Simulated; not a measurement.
# AlGaN2 ([0001] superlattice of 4 + 4 bilayers, cell built by hand): band edges, effective masses and transport

Wanted: the gap, valleys, effective masses and constant-relaxation-time transport of AlGaN2 ([0001] superlattice of 4 + 4 bilayers, cell built by hand).

Calculated with an electronic-structure code; DFT r2SCAN, scalar-relativistic, plane waves, PAW; PAW set soft_1.

The structure was built from a prototype and need not be the compound's stable phase.

## 1. Starting point

Symmetry: P3m1, No. 156, trigonal system. Conventional cell: a = 3.150 Å, b = 3.150 Å, c = 20.412 Å, α = 90.00°, β = 90.00°, γ = 120.00°. Ga has 4 N at 1.91 to 1.93 Å nearest. Nearest to Ga lie 4 N at 1.91 to 1.93 Å. Al has 4 N at 1.91 to 1.93 Å nearest. Nearest to Al lie 4 N at 1.91 to 1.93 Å. Farther neighbours and most contacts between anions are not listed.

Coordinates:

```
Ga Al N
1.0
     3.15000    0.00000    0.00000
    -1.57500    2.72798    0.00000
     0.00000    0.00000   20.41200
Ga Al N
4 4 8
Direct
  0.33333 0.66667 0.00000
  0.66667 0.33333 0.12500
  0.33333 0.66667 0.25000
  0.66667 0.33333 0.37500
  0.33333 0.66667 0.50000
  0.66667 0.33333 0.62500
  0.33333 0.66667 0.75000
  0.66667 0.33333 0.87500
  0.33333 0.66667 0.09375
  0.66667 0.33333 0.21875
  0.33333 0.66667 0.34375
  0.66667 0.33333 0.46875
  0.33333 0.66667 0.59375
  0.66667 0.33333 0.71875
  0.33333 0.66667 0.84375
  0.66667 0.33333 0.96875
```

## 2. A first look on a coarse mesh

A cheap first run: it tells metal from semiconductor and sets the mesh and the occupations of what follows.

The input, input.yaml:

```yaml
crystal:
  lattice:
    - [3.15, 0.0, 0.0]
    - [-1.575, 2.72798, 0.0]
    - [0.0, 0.0, 20.412]
  atoms:
    - { symbol: Ga, position: [0.333333, 0.666667, 0.0] }
    - { symbol: Ga, position: [0.666667, 0.333333, 0.125] }
    - { symbol: Ga, position: [0.333333, 0.666667, 0.25] }
    - { symbol: Ga, position: [0.666667, 0.333333, 0.375] }
    - { symbol: Al, position: [0.333333, 0.666667, 0.5] }
    - { symbol: Al, position: [0.666667, 0.333333, 0.625] }
    - { symbol: Al, position: [0.333333, 0.666667, 0.75] }
    - { symbol: Al, position: [0.666667, 0.333333, 0.875] }
    - { symbol: "N", position: [0.333333, 0.666667, 0.09375] }
    - { symbol: "N", position: [0.666667, 0.333333, 0.21875] }
    - { symbol: "N", position: [0.333333, 0.666667, 0.34375] }
    - { symbol: "N", position: [0.666667, 0.333333, 0.46875] }
    - { symbol: "N", position: [0.333333, 0.666667, 0.59375] }
    - { symbol: "N", position: [0.666667, 0.333333, 0.71875] }
    - { symbol: "N", position: [0.333333, 0.666667, 0.84375] }
    - { symbol: "N", position: [0.666667, 0.333333, 0.96875] }
kpoints:
  mp_grid: { grid: [6, 6, 1] }
hamiltonian:
  xc: r2scan
  pseudopotentials: { kind: paw, paw: { folder: soft_1 } }
scf:
  occupations: { method: gaussian, width: 0.1 }
output:
  forces: true
  stress: true
  eigenvalues: true
basis:
  ecutwfc: 600.0
```

Launch:

```console
$ dft run input.yaml --threads 4 --pin off --max-ram 10240MiB --backend cpu --events-out ev --progress --plain --runs-dir out
```

Numbers of over 12 decimals in the logs are rounded to 6 here.

Output:

```text
Warning: the atoms were moved onto the symmetric positions of the space group found under crystal.symmetry.tolerance 1.0e-5 (fractional; no operation is sought that the atoms, as they stand in a round, miss by more than twice it, and no atom is moved by as much as it), and the run uses the moved positions. Before a round's move an operation carried an atom to 3.15e-6 Å from where it should land, the largest such dist [...]
Engine: dft, x86_64-unknown-linux-gnu
Pseudopotentials: kind: paw
Pseudopotential: Ga, paw, valence charge 13, recommended cutoff 500 eV (meta_gga), soft_1/Ga.paw
Pseudopotential: Al, paw, valence charge 3, recommended cutoff 500 eV (meta_gga), soft_1/Al.paw
Pseudopotential: N, paw, valence charge 5, recommended cutoff 500 eV (meta_gga), soft_1/N.paw
Functional definition: r2SCAN
  parameter k0 = 0.174
  parameter k1 = 0.065
  parameter a1 = 4.9479
  exchange = r2scan_x(k0 = k0, k1 = k1, a1 = a1)
  correlation = r2scan_c
Crystal: 16 atoms, lattice volume = 175.403 Å³
Basis set: ecut = 600 eV, 5889 PW (Γ), exchange–correlation on 108×108×720 points (64 copies of the dense FFT grid, shifted against one another)
Bands: 68, of which v1, the nominal top of the filled ones, is band 52 counted from 1 (51 counted from 0)
Symmetry: 6 space group operations
Space group: P3m1 (ITA 156), of the structure as read, at distance tolerance 5.6e-5 Å
k-points: 7 of 36 (time reversal used)
Non-local potential: Ga, projectors of the file, l = 0: 2, l = 1: 2, l = 2: 3, l = 3: 1
Non-local potential: Al, projectors of the file, l = 0: 2, l = 1: 2, l = 2: 1
Non-local potential: N, projectors of the file, l = 0: 2, l = 1: 2, l = 2: 1
PAW form: soft (Blöchl's): semilocal exchange-correlation on the pseudo side does not see the compensation charge
PAW frozen core: Ga, regenerated for the run's functional (the file was generated under x = pbe(κ = 0.804, μ = 0.219515), c = pbe(β = 0.066725))
PAW frozen core: Al, regenerated for the run's functional (the file was generated under x = pbe(κ = 0.804, μ = 0.219515), c = pbe(β = 0.066725))
PAW frozen core: N, regenerated for the run's functional (the file was generated under x = pbe(κ = 0.804, μ = 0.219515), c = pbe(β = 0.066725))
PAW one-centre angular grid: Ga, 590 points (default); XC on 160 Gauss nodes
PAW one-centre angular grid: Al, 302 points (default); XC on 160 Gauss nodes
PAW one-centre angular grid: N, 302 points (default); XC on 160 Gauss nodes
Initial density: superposition of atomic densities (chi_scale 0.1, normalization cell, long waves of neutral atoms (reshape's long-wave potential 4.96 eV rms, cloud 1.93 Å wide))
Initial wavefunctions: pseudopotential atomic-orbital guess
Functional: x = r2scan, c = r2scan; τ floored in thin density (d = 2e-4 eV/Å³)
SCF iter   1: F=—  HF=-20425.013591 eV  |F-HF|=—  |Δ(HF+E_count)|=         —  Δρ=1.27e-1  dr2=2.71e1  dr2_τ=3.08e0  ethr=3.10e-3  ⟨swp⟩=6.3  Hψ=1831  notcnv=0  defer=4
preconditioner: auto → Resta (q_TF=auto, 2.501 Å⁻¹)  ε∞=3.7  [insulator: Δε(μ)=3.476 eV  Ē_g=17.342 eV  σ=0.100 eV  W_gap=1.00  n_scr=58 (ndim 8)  ℏωp=28.6 eV  f_vac=0.000  D(μ)=0.00/eV (n_scr^D=0)  ε∞_Penn≈3.7]
SCF iter   2: F=—  HF=-20418.765267 eV  |F-HF|=—  |Δ(HF+E_count)|=    6.25e0  Δρ=5.12e-2  dr2=2.87e0  dr2_τ=4.78e-1  ethr=3.10e-3  ⟨swp⟩=3.0  Hψ=1019  notcnv=0  defer=61
SCF iter   3: F=—  HF=-20419.242733 eV  |F-HF|=—  |Δ(HF+E_count)|=   4.77e-1  Δρ=2.11e-2  dr2=5.61e-1  dr2_τ=3.21e-2  ethr=2.76e-3  ⟨swp⟩=2.3  Hψ=510  notcnv=0  defer=12
automatic band count: iteration 3 solves 61 bands in place of 68: the levels show a gap, and the empty bands left out lie too high to hold charge; the band table lists the bands solved (type scf.n_extra_bands for more)
SCF iter   4: F=—  HF=-20419.244986 eV  |F-HF|=—  |Δ(HF+E_count)|=   2.25e-3  Δρ=3.94e-3  dr2=1.29e-2  dr2_τ=9.13e-4  ethr=5.40e-4  ⟨swp⟩=3.0  Hψ=839  notcnv=0  defer=13
SCF iter   5: F=—  HF=-20419.250649 eV  |F-HF|=—  |Δ(HF+E_count)|=   5.66e-3  Δρ=6.89e-4  dr2=1.12e-3  dr2_τ=5.28e-5  ethr=1.24e-5  ⟨swp⟩=2.0  Hψ=731  notcnv=0  defer=13
SCF iter   6: F=—  HF=-20419.250445 eV  |F-HF|=—  |Δ(HF+E_count)|=   2.04e-4  Δρ=3.32e-4  dr2=1.92e-4  dr2_τ=1.68e-5  ethr=1.08e-6  ⟨swp⟩=2.0  Hψ=785  notcnv=0  defer=13
SCF iter   7: F=—  HF=-20419.250350 eV  |F-HF|=—  |Δ(HF+E_count)|=   9.48e-5  Δρ=9.98e-5  dr2=1.30e-5  dr2_τ=6.42e-7  ethr=1.84e-7  ⟨swp⟩=2.0  Hψ=771  notcnv=0  defer=13
SCF iter   8: F=—  HF=-20419.250280 eV  |F-HF|=—  |Δ(HF+E_count)|=   7.01e-5  Δρ=3.76e-5  dr2=2.50e-6  dr2_τ=3.07e-7  ethr=1.25e-8  ⟨swp⟩=2.0  Hψ=786  notcnv=0  defer=13
SCF iter   9: F=—  HF=-20419.250279 eV  |F-HF|=—  |Δ(HF+E_count)|=   5.84e-7  Δρ=1.52e-5  dr2=4.08e-7  dr2_τ=5.85e-8  ethr=2.41e-9  ⟨swp⟩=2.0  Hψ=769  notcnv=0  defer=13
SCF iter  10: F=-20419.250279 eV  HF=-20419.250279 eV  |F-HF|=1.06e-8  |Δ(HF+E_count)|=   5.84e-8  Δρ=2.54e-6  dr2=6.87e-9  dr2_τ=6.13e-10  ethr=9.62e-11  ⟨swp⟩=11.0  Hψ=1878  notcnv=0
SCF 1 converged in 10 iterations: F = -20419.250279 eV  dr2 = 6.87e-9
  greatest PAW one-centre occupation: 0.994 electrons in one spin orbital (limit 2), on the Ga atom at site 0 (counted from 0), in its partial waves of l = 2
SCF converged after 10 iterations
Free energy (F): -20419.250279 eV
Harris-Foulkes:  -20419.250279 eV  (|F-HF|=1.06e-8)
Internal energy: -20419.250279 eV  (E = F + TS)
E sigma→0 (E₀):  -20419.250279 eV
Fermi energy:    10.032208 eV
--- Per-component energies (eV) ---
  E_band       = -49.538681
  E_kinetic    = 1591.203411
  E_local      = -21584.061049  (includes V_loc(G=0)·N_el)
  E_nonlocal   = -38.195258
  E_hartree    = 11432.832469
  E_xc         = -848.245739
  E_vxc        = -1031.324500  (∫ρ·V_xc dr)
  E_paw        = -10986.152560  (= ΣΔE_a)
  E_vpaw       = -1908.555763  (= ΣTr[D̂ρ^β])
  E_aug_tail   = 0.000108  (compensation charges beyond the density's cutoff)
  E_vtau       = 55.726759  (kinetic-family band-sum trace: ∫τ·v_τ [+ j·A + Jᵃ·Aᵃ] dr)
  E_ewald      = 16.457551
  E_core_change = -3.089212  (= ΣΔE_core)
  E_smearing   = -0.000000  (= −TS)
  E_closure    = -0.000000  (closes the sum)
  Σ components = -20419.250279   (vs F -20419.250279, Δ=0.00e0)
--- Forces (eV/Å), atoms counted from 1 ---
  atom   1  Ga     0.00000000    -0.00000000    -0.20894214
  atom   2  Ga     0.00000000     0.00000000    -0.23520182
  atom   3  Ga     0.00000000    -0.00000000    -0.23476623
  atom   4  Ga     0.00000000     0.00000000    -0.16412434
  atom   5  Al     0.00000000     0.00000000    -0.26194923
  atom   6  Al     0.00000000    -0.00000000    -0.23797139
  atom   7  Al    -0.00000000     0.00000000    -0.24016318
  atom   8  Al     0.00000000    -0.00000000    -0.32565578
  atom   9  N      0.00000000     0.00000000     0.23126790
  atom  10  N      0.00000000    -0.00000000     0.23431719
  atom  11  N      0.00000000     0.00000000     0.22185021
  atom  12  N      0.00000000    -0.00000000     1.28677630
  atom  13  N      0.00000000     0.00000000     0.24502343
  atom  14  N      0.00000000    -0.00000000     0.23934109
  atom  15  N      0.00000000     0.00000000     0.24426978
  atom  16  N     -0.00000000    -0.00000000    -0.79417080
  max |Σ_I F_I| component: 9.90e-5 eV/Å
--- Stress (GPa, compression-positive) ---
       -1.592253       0.000000       0.000000
        0.000000      -1.592253       0.000000
        0.000000       0.000000       0.170669
  P = ⅓ Tr σ = -1.0046 GPa (-10.046 kbar)
--- Band table (eV; the first three rows and the last of 7) ---
  k-point 0: bands = [... 48 lower, 8.2319, 8.2319, 8.5018, 8.5018, 11.5604, 12.6460, 12.8796, 13.6806, ... 5 higher]
  k-point 1: bands = [... 48 lower, 7.6015, 7.9072, 8.0275, 8.2261, 12.9538, 13.5851, 13.8105, 14.6974, ... 5 higher]
  k-point 2: bands = [... 48 lower, 7.1959, 7.2598, 7.3409, 7.6805, 13.7205, 13.7626, 14.1266, 14.1801, ... 5 higher]
  k-point 6: bands = [... 48 lower, 6.2758, 6.2798, 6.9715, 6.9736, 13.5950, 14.4616, 14.7088, 15.9016, ... 5 higher]
```

Elapsed: 22 s, on 4 threads of Intel Xeon at 2.50GHz (Skylake/Cascade Lake), shared host; peak memory 1 GiB; 55 s of CPU time.

In the SCF lines HF is the Harris–Foulkes energy and dr2 the Hartree energy of the density residual, in eV; the loop may stop once dr2 is under the threshold and the program's other checks hold. Hψ counts applications of the Hamiltonian.

A gap read on the k-mesh alone can miss the band edges.

Numbers from this step:

```
free energy                         : -20419.2503 eV
pressure                            : -1.005 GPa
energy per atom                     : -1276.2031 eV
volume per atom                     : 10.96 Å³/atom
VBM k                               : 0, 0, 0
CBM k                               : 0, 0, 0
gap on the ground-state mesh        : 3.059 eV
direct gap on the ground-state mesh : 3.059 eV
```

Force by atom:

```
atom  x (eV/Å)  y (eV/Å)  z (eV/Å)  size
 Ga1      0.00      0.00     -0.21  0.21
 Ga2      0.00      0.00     -0.24  0.24
 Ga3      0.00      0.00     -0.23  0.23
 Ga4      0.00      0.00     -0.16  0.16
 Al5      0.00      0.00     -0.26  0.26
 Al6      0.00      0.00     -0.24  0.24
 Al7      0.00      0.00     -0.24  0.24
 Al8      0.00      0.00     -0.33  0.33
  N9      0.00      0.00      0.23  0.23
 N10      0.00      0.00      0.23  0.23
 N11      0.00      0.00      0.22  0.22
 N12      0.00      0.00      1.29  1.29
 N13      0.00      0.00      0.25  0.25
 N14      0.00      0.00      0.24  0.24
 N15      0.00      0.00      0.24  0.24
 N16      0.00      0.00     -0.79  0.79
```

The cell starts stretched (-1.0 GPa), and the mesh shows a gap of 3.06 eV.

[end of part 1 of 5]

[Launcher and loader lines and one remark on files are left out of these logs.]

[Logs are printed without paths, hosts, clocks, repeated set-up lines and the standing remarks that a program may print on its own settings, such as how far it seeks lower states.]

[Hosts, paths, dates, database ids (printed as entryN), source tags and the programs' standing remarks are cut or masked in the printed files.]
